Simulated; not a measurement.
# A GaN/AlN heterostructure: alignment and tunnelling, part 3 of 5

Is the second crystal in GaN/AlN a barrier for electrons, for holes, or both? The lead is GaN wurtzite(0001) and the layer set into it AlN wurtzite(0001), on a common net of side 3.22 Å (+0.0 % and +2.9 % against typed lattice constants near PBE's). Layer spacings come from each crystal relaxed along the normal on that net, and the joins take bond lengths estimated from both crystals. The first steps treat the bulk crystals alone. LDA has lattice constants of its own, so the true strain differs.

LDA DFT, plane waves, PAW files (the session's first sound run).

So far. Step 5 (The bulk crystal and its band edges, strain 0.0288 …): The searched edges give 3.55 eV, as on the mesh.

**7. Transmission through the layer, 24 atoms**

Level of this step: LDA DFT, plane waves, PAW files; ballistic transmission by layer matching, the first crystal as both leads.

System of this step: GaN (16) / AlN (8). The cell holds 24 atoms: 12 N, 8 Ga and 4 Al. Cell: a = 3.220 Å, b = 3.220 Å, c = 29.921 Å, α = 90.0°, β = 90.0°, γ = 120.0°. Regions: 0: GaN, 16 atoms (8 N and 8 Ga); 1: AlN, 8 atoms (4 N and 4 Al). The structure's axis is c.

A thicker layer on the same net, with the same lead.

The input, input.yaml:

```yaml
crystal:
  lattice:
    - [3.22, 0.0, 0.0]
    - [-1.61, 2.7886018002, 0.0]
    - [0.0, 0.0, 29.9210359246]
  atoms:
    - { symbol: "N", position: [0.3333333333, 0.6666666667, 0.0] }
    - { symbol: Ga, position: [0.6666666667, 0.3333333333, 0.0201024003] }
    - { symbol: "N", position: [0.6666666667, 0.3333333333, 0.0849592136] }
    - { symbol: Ga, position: [0.3333333333, 0.6666666667, 0.1050616139] }
    - { symbol: "N", position: [0.3333333333, 0.6666666667, 0.1699184273] }
    - { symbol: Ga, position: [0.6666666667, 0.3333333333, 0.1900208275] }
    - { symbol: "N", position: [0.6666666667, 0.3333333333, 0.2548776409] }
    - { symbol: Ga, position: [0.3333333333, 0.6666666667, 0.2749800412] }
    - { symbol: "N", position: [0.3333333333, 0.6666666667, 0.3398368545] }
    - { symbol: Ga, position: [0.6666666667, 0.3333333333, 0.3599392548] }
    - { symbol: "N", position: [0.6666666667, 0.3333333333, 0.4247960682] }
    - { symbol: Ga, position: [0.3333333333, 0.6666666667, 0.4448984684] }
    - { symbol: "N", position: [0.3333333333, 0.6666666667, 0.5097552818] }
    - { symbol: Ga, position: [0.6666666667, 0.3333333333, 0.5298576821] }
    - { symbol: "N", position: [0.6666666667, 0.3333333333, 0.5947144954] }
    - { symbol: Ga, position: [0.3333333333, 0.6666666667, 0.6148168957] }
    - { symbol: "N", position: [0.3333333333, 0.6666666667, 0.6791376028] }
    - { symbol: Al, position: [0.6666666667, 0.3333333333, 0.6957687877] }
    - { symbol: "N", position: [0.6666666667, 0.3333333333, 0.7592191755] }
    - { symbol: Al, position: [0.3333333333, 0.6666666667, 0.7758503604] }
    - { symbol: "N", position: [0.3333333333, 0.6666666667, 0.8393007483] }
    - { symbol: Al, position: [0.6666666667, 0.3333333333, 0.8559319332] }
    - { symbol: "N", position: [0.6666666667, 0.3333333333, 0.919382321] }
    - { symbol: Al, position: [0.3333333333, 0.6666666667, 0.9360135059] }
kpoints:
  mp_grid: { grid: [12, 12, 1] }
scf:
  occupations: { method: fixed }
  max_iter: 120
hamiltonian:
  xc: lda
output:
  eigenvalues: true
  transmission:
    leads: [[6, 10]]
    kpoints: [[0.0, 0.0]]
    e_range: [-1.5, 3.9]
    de: 0.07
  write_potential: true
  write_density: true
  volumetric_format: npy
  elf: true
```

Started as:

```
> dft run input.yaml --threads 4 --pin off --max-ram 16384MiB --backend cpu --events-out ev --progress --plain --runs-dir out
```

Numbers of over 12 decimals in the logs are rounded to 6 here.

What it wrote:

```text
[...]
Crystal: 24 atoms, lattice volume = 268.670 Å³
Basis set: ecut = 420 eV, 5355 PW (Γ)
Bands: 112, of which v1, the nominal top of the filled ones, is band 88 counted from 1 (87 counted from 0)
Symmetry: 6 space group operations
[...]
k-points: 19 of 144 (time reversal used)
[...]
SCF iter   1: F=—  HF=-36215.599400 eV  |F-HF|=—  |Δ(HF+E_count)|=         —  Δρ=1.22e-2  dr2=4.82e-1  ethr=1.77e-3  ⟨swp⟩=4.6  Hψ=6849  notcnv=0  defer=402
[...]
SCF iter   8: F=-36215.460278 eV  HF=-36215.460278 eV  |F-HF|=8.60e-9  |Δ(HF+E_count)|=   1.27e-7  Δρ=3.69e-6  dr2=3.95e-8  ethr=5.68e-11  ⟨swp⟩=13.4  Hψ=10762  notcnv=0
SCF 1 converged in 8 iterations: F = -36215.460278 eV  dr2 = 3.95e-8
[...]
transmission: 7 of 40 steps passed
transmission: 15 of 40 steps passed
[...]
transmission: 40 of 40 steps passed
SCF converged after 8 iterations
Free energy (F): -36215.460278 eV
[...]
Internal energy: -36215.460278 eV  (E = F + TS)
E sigma→0 (E₀):  -36215.460278 eV
Fermi energy:    9.202010 eV
[...]
--- Band table (eV; the first three rows and the last of 19) ---
  k-point 0: bands = [... 84 lower, 8.8061, 8.9254, 9.2020, 9.2020, 10.5354, 11.3426, 11.8006, 12.0270, ... 20 higher]
  k-point 1: bands = [... 84 lower, 8.7176, 8.8650, 8.9761, 9.1286, 10.9821, 11.7092, 12.1754, 12.4389, ... 20 higher]
  k-point 2: bands = [... 84 lower, 8.4859, 8.4974, 8.8389, 8.9259, 11.7656, 12.3818, 12.8406, 13.2237, ... 20 higher]
  k-point 18: bands = [... 84 lower, 7.1717, 7.1890, 7.8861, 7.9018, 13.2972, 13.9207, 14.3129, 14.5417, ... 20 higher]
--- Transmission ---
  basis      : 85 plane waves across, 40 finite elements along
  points     : 1, as listed
[...]
channels       : 0.000000e0 a spin
[...]
slowest decay  : 0.1382 /Å at (0.0000, 0.0000)
  junction   : crystal 0 to crystal 0, 11.44 to 36.28 Å
    transmission   : 0.000000e0 a spin
[...]
```

Run time: 19 s. Hardware: 4 threads of Arm Neoverse V2, shared host; peak memory 1.1 GiB; 75 s of CPU time.

The run converged, but its result is set aside: the leads' potential steps by 510 meV from one period to the next, far too much for a lead.

**8. T(E) of the stack, 28 atoms**

System of this step: GaN (16) / AlN (12). The cell holds 28 atoms: 14 N, 8 Ga and 6 Al. Its edges and angles: a = 3.220 Å, b = 3.220 Å, c = 34.713 Å, α = 90.0°, β = 90.0°, γ = 120.0°. Regions: 0: GaN, 16 atoms (8 N and 8 Ga); 1: AlN, 12 atoms (6 N and 6 Al). The structure's axis is c.

A thicker layer on the same net, with the same lead.

The input, input.yaml:

```yaml
crystal:
  lattice:
    - [3.22, 0.0, 0.0]
    - [-1.61, 2.7886018002, 0.0]
    - [0.0, 0.0, 34.7132831543]
  atoms:
    - { symbol: "N", position: [0.3333333333, 0.6666666667, 0.0] }
    - { symbol: Ga, position: [0.6666666667, 0.3333333333, 0.0173272185] }
    - { symbol: "N", position: [0.6666666667, 0.3333333333, 0.0732304021] }
    - { symbol: Ga, position: [0.3333333333, 0.6666666667, 0.0905576206] }
    - { symbol: "N", position: [0.3333333333, 0.6666666667, 0.1464608042] }
    - { symbol: Ga, position: [0.6666666667, 0.3333333333, 0.1637880226] }
    - { symbol: "N", position: [0.6666666667, 0.3333333333, 0.2196912063] }
    - { symbol: Ga, position: [0.3333333333, 0.6666666667, 0.2370184247] }
    - { symbol: "N", position: [0.3333333333, 0.6666666667, 0.2929216083] }
    - { symbol: Ga, position: [0.6666666667, 0.3333333333, 0.3102488268] }
    - { symbol: "N", position: [0.6666666667, 0.3333333333, 0.3661520104] }
    - { symbol: Ga, position: [0.3333333333, 0.6666666667, 0.3834792289] }
    - { symbol: "N", position: [0.3333333333, 0.6666666667, 0.4393824125] }
    - { symbol: Ga, position: [0.6666666667, 0.3333333333, 0.456709631] }
    - { symbol: "N", position: [0.6666666667, 0.3333333333, 0.5126128146] }
    - { symbol: Ga, position: [0.3333333333, 0.6666666667, 0.5299400331] }
    - { symbol: "N", position: [0.3333333333, 0.6666666667, 0.5853811211] }
    - { symbol: Al, position: [0.6666666667, 0.3333333333, 0.5997163334] }
    - { symbol: "N", position: [0.6666666667, 0.3333333333, 0.6544072517] }
    - { symbol: Al, position: [0.3333333333, 0.6666666667, 0.6687424639] }
    - { symbol: "N", position: [0.3333333333, 0.6666666667, 0.7234333822] }
    - { symbol: Al, position: [0.6666666667, 0.3333333333, 0.7377685945] }
    - { symbol: "N", position: [0.6666666667, 0.3333333333, 0.7924595128] }
    - { symbol: Al, position: [0.3333333333, 0.6666666667, 0.806794725] }
    - { symbol: "N", position: [0.3333333333, 0.6666666667, 0.8614856433] }
    - { symbol: Al, position: [0.6666666667, 0.3333333333, 0.8758208556] }
    - { symbol: "N", position: [0.6666666667, 0.3333333333, 0.9305117739] }
    - { symbol: Al, position: [0.3333333333, 0.6666666667, 0.9448469861] }
kpoints:
  mp_grid: { grid: [12, 12, 1] }
scf:
  occupations: { method: fixed }
  max_iter: 120
hamiltonian:
  xc: lda
output:
  eigenvalues: true
  dos: { projected: true, e_range: [-5, 7], de: 0.05 }
  transmission:
    leads: [[6, 10]]
    kpoints: [[0.0, 0.0]]
    e_range: [-1.5, 3.9]
    de: 0.07
  write_potential: true
  write_density: true
  volumetric_format: npy
checkpoint:
  write: b12.run
  compress: false
  write_wavefunctions: false
```

What it wrote:

```text
[...]
Crystal: 28 atoms, lattice volume = 311.701 Å³
Basis set: ecut = 420 eV, 6177 PW (Γ)
Bands: 124, of which v1, the nominal top of the filled ones, is band 96 counted from 1 (95 counted from 0)
Symmetry: 6 space group operations
[...]
k-points: 19 of 144 (time reversal used)
[...]
SCF iter   1: F=—  HF=-37995.120643 eV  |F-HF|=—  |Δ(HF+E_count)|=         —  Δρ=1.18e-2  dr2=5.82e-1  ethr=1.77e-3  ⟨swp⟩=4.7  Hψ=7816  notcnv=0  defer=477
[...]
SCF iter   8: F=-37994.957021 eV  HF=-37994.957021 eV  |F-HF|=6.14e-9  |Δ(HF+E_count)|=   1.40e-7  Δρ=3.70e-6  dr2=4.23e-8  ethr=5.21e-11  ⟨swp⟩=14.1  Hψ=12912  notcnv=0
SCF 1 converged in 8 iterations: F = -37994.957021 eV  dr2 = 4.23e-8
[...]
transmission: 7 of 46 steps passed
transmission: 15 of 46 steps passed
[...]
transmission: 46 of 46 steps passed
SCF converged after 8 iterations
Free energy (F): -37994.957021 eV
[...]
Internal energy: -37994.957021 eV  (E = F + TS)
E sigma→0 (E₀):  -37994.957021 eV
Fermi energy:    9.238401 eV
[...]
--- Band table (eV; the first three rows and the last of 19) ---
  k-point 0: bands = [... 92 lower, 8.7815, 8.9115, 9.2384, 9.2384, 10.1739, 11.0349, 11.5364, 11.6395, ... 24 higher]
  k-point 1: bands = [... 92 lower, 8.6896, 8.8762, 9.0112, 9.1631, 10.5984, 11.4018, 11.9211, 12.0190, ... 24 higher]
  k-point 2: bands = [... 92 lower, 8.4536, 8.5278, 8.8702, 8.9580, 11.3629, 12.0652, 12.5648, 12.7896, ... 24 higher]
  k-point 18: bands = [... 92 lower, 7.2236, 7.2373, 7.9680, 7.9888, 12.7834, 13.4665, 13.9438, 14.1093, ... 24 higher]
--- Transmission ---
  basis      : 85 plane waves across, 46 finite elements along
  points     : 1, as listed
[...]
channels       : 0.000000e0 a spin
[...]
slowest decay  : 0.1377 /Å at (0.0000, 0.0000)
  junction   : crystal 0 to crystal 0, 11.44 to 41.07 Å
    transmission   : 0.000000e0 a spin
[...]
```

Wall time 28 s (4 threads); peak memory 1.3 GiB; 1.8 min of CPU time.

The run converged, but its result is set aside: the leads' potential steps by 653 meV from one period to the next, far too much for a lead.

**9. Band offsets**

This step: Band offsets by the line-up of averaged potentials, LDA DFT, plane waves, PAW files.

The middles of both crystals in the thickest stack are taken as bulk-like. The averaged potential there ties each bulk run's band edges to one scale.

The input, align.yaml:

```yaml
offset:
  left: { bulk: { run: GaN.run }, window: [5.502, 12.276], period: 5.0841 }
  right: { bulk: { run: AlN.run }, window: [23.92, 28.718], period: 4.7922 }
  interface: { run: b12.run, axis: 3 }
```

Started as:

```
> dft align-bands align.yaml -- --threads 4 --pin off
```

What it wrote:

```text
valence offset -0.557 eV, conduction offset +1.117 eV (right less left)
  left: levels by lda on the potential of lda; from 5.50 to 12.28 Å its average varies by 0.8640 eV and climbs by -0.8640; the bulk's density to 0.00 %
  right: levels by lda on the potential of lda; from 23.92 to 28.72 Å its average varies by 0.9140 eV and climbs by +0.9140; the bulk's density to 0.00 %
  line-up -0.1128 eV
  of the cell's run: the potential's macroscopic average varies by 0.8640 eV from 5.502 to 12.276 Å, more than 0.03 eV: the crystal is too thin there to have an interior, or the window reaches out of it, or the period is not the layers'; the potential's macroscopic average varies by 0.9140 eV from 23.920 to 28.718 Å, more than 0.03 eV: the crystal is too thin there to have an interior, or the window reaches out of it, or the period is not the layers'
```

Run time: 9 s. Hardware: 4 threads.

Numbers from this step:

- valence-band offset: -0.5568 eV
- conduction-band offset: 1.117 eV
- line-up of the mean potentials: -0.1128 eV
- climb of the potential across the left window: -0.8640 eV
- climb of the potential across the right window: 0.9140 eV

The valence offset is -0.56 eV. The program warns that the averaged potential varies by up to 0.91 eV inside a window, over its limit of 0.03 eV, so these middles are not quite bulk-like. The climbs have opposite signs, a built-in field, so the offset depends on where the windows lie. By hand: the valence edge lies +4.271 eV from the mean potential in the first crystal and +3.827 eV in the second, and the means differ by -0.113 eV across the join, so the offset is (+3.827) − (+4.271) + (-0.113) = -0.557 eV.

**10. The alignment as a diagram**

This step: Band alignment, LDA DFT, plane waves, PAW files.

No new run: the edges on one scale.

Band alignment, in eV, zero at the valence edge of the left side:

|  | conduction bottom | valence top |
| --- | --- | --- |
| GaN (LDA) | 1.88 | 0.00 |
| AlN (LDA) | 2.99 | -0.56 |

[end of part 3 of 5]

[Logs are printed without paths, hosts, clocks, repeated set-up lines and the standing remarks that a program may print on its own settings, such as how far it seeks lower states.]

[Hosts, paths, dates, database ids (printed as entryN), source tags and the programs' standing remarks are cut or masked in the printed files.]
